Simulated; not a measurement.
# SnCl2 monolayer (1T), mode at q = (0.333, 0.333, 0) of 74.3i cm⁻¹, pattern of space group no. 147: energy from the parent against largest atomic shift, fitted and tested on a withheld row

System: SnCl2 monolayer (1T), mode at q = (0.333, 0.333, 0) of 74.3i cm⁻¹, pattern of space group no. 147, 3 Sn and 6 Cl in the cell. Cell as run: a = 7.163, b = 7.163, c = 29.200 Å, angles 90.0, 90.0, 60.0°, 9 atoms. From the study “What SnCl2 monolayer (1T) distorts into”.

Method: DFT LDA, scalar-relativistic, plane waves, PAW. Settings shared by all rows: cutoff 420 eV. Each path keeps the symmetry of its pattern, so a lower phase may lie along a pattern not tried. In a sheet or slab the interpolated bending branch near Γ is rough, since the rotational sum rule isn't imposed. Spin-orbit coupling is left out, which can matter for the heavy elements here. The starting cell was built on a prototype and not taken from a measurement.

The table, with one value held back:

```csv
largest atomic shift (Å),energy from the parent (meV/atom)
0,0.00
0.04,-0.39
0.08,?
0.14,-4.36
0.22,-9.19
0.32,-13.82
0.45,-9.69
0.6,23.38
```

**Question.** What energy from the parent should the row at largest atomic shift = 0.08 Å hold? Fit a suitable law to the other rows.

**Law.** Measured from the parent, where it is zero, the energy is expanded in even powers of the amplitude, as for a mode whose two signs are alike. In symbols, E = c2 u² + c4 u⁴ + c6 u⁶, with energy from the parent in meV/atom.

**Fit.** Least squares on 6 rows gives c2 = -239.236, c4 = 1075.52 and c6 = -640.543.

```csv
largest atomic shift (Å),computed,fit,computed − fit
0.04,-0.39,-0.380,-0.010
0.14,-4.36,-4.281,-0.079
0.22,-9.19,-9.132,-0.058
0.32,-13.82,-13.908,0.088
0.45,-9.69,-9.661,-0.029
0.6,23.38,23.377,0.003
```

The quadratic term is negative, so the parent is unstable along this mode; the fit's minimum lies at u = 0.354 Å, 14.4 meV/atom down.

**Prediction.** At largest atomic shift = 0.08 Å the law predicts -1.487 meV/atom. The computed value is -1.52 meV/atom, 0.033 below the prediction. The row lies between fitted rows, so this is an interpolation. The miss is smaller than the rms residual of the fit, 0.055.

Measured cost of this study's runs, whether or not they are used above (LDA, SnCl2, cutoff 420 eV), all on 8 threads of Intel Xeon 6975P-C (Granite Rapids), shared host:

| run | atoms | k-mesh | q-mesh | runs | wall time |
| --- | --- | --- | --- | --- | --- |
| SCF | 3 | 6×6×1 | – | 1 | 0.52 s |
| cell relaxation | 3 | 6×6×1 | – | 1 | 3.2 s |
| cell relaxation | 3 | 9×9×1 | – | 2 | 1.5 to 2.8 s each |
| DFPT phonons and Raman tensors | 3 | 9×9×1 | – | 1 | 2.3 min |
| DFPT phonons | 3 | 9×9×1 | 3×3×1 | 1 | 52 s |
| SCF | 9 | 6×6×1 | – | 8 | 2 to 3.5 s each |

[Logs are printed without paths, hosts, clocks, repeated set-up lines and the standing remarks that a program may print on its own settings, such as how far it seeks lower states.]

[Hosts, paths, dates, database ids (printed as entryN), source tags and the programs' standing remarks are cut or masked in the printed files.]
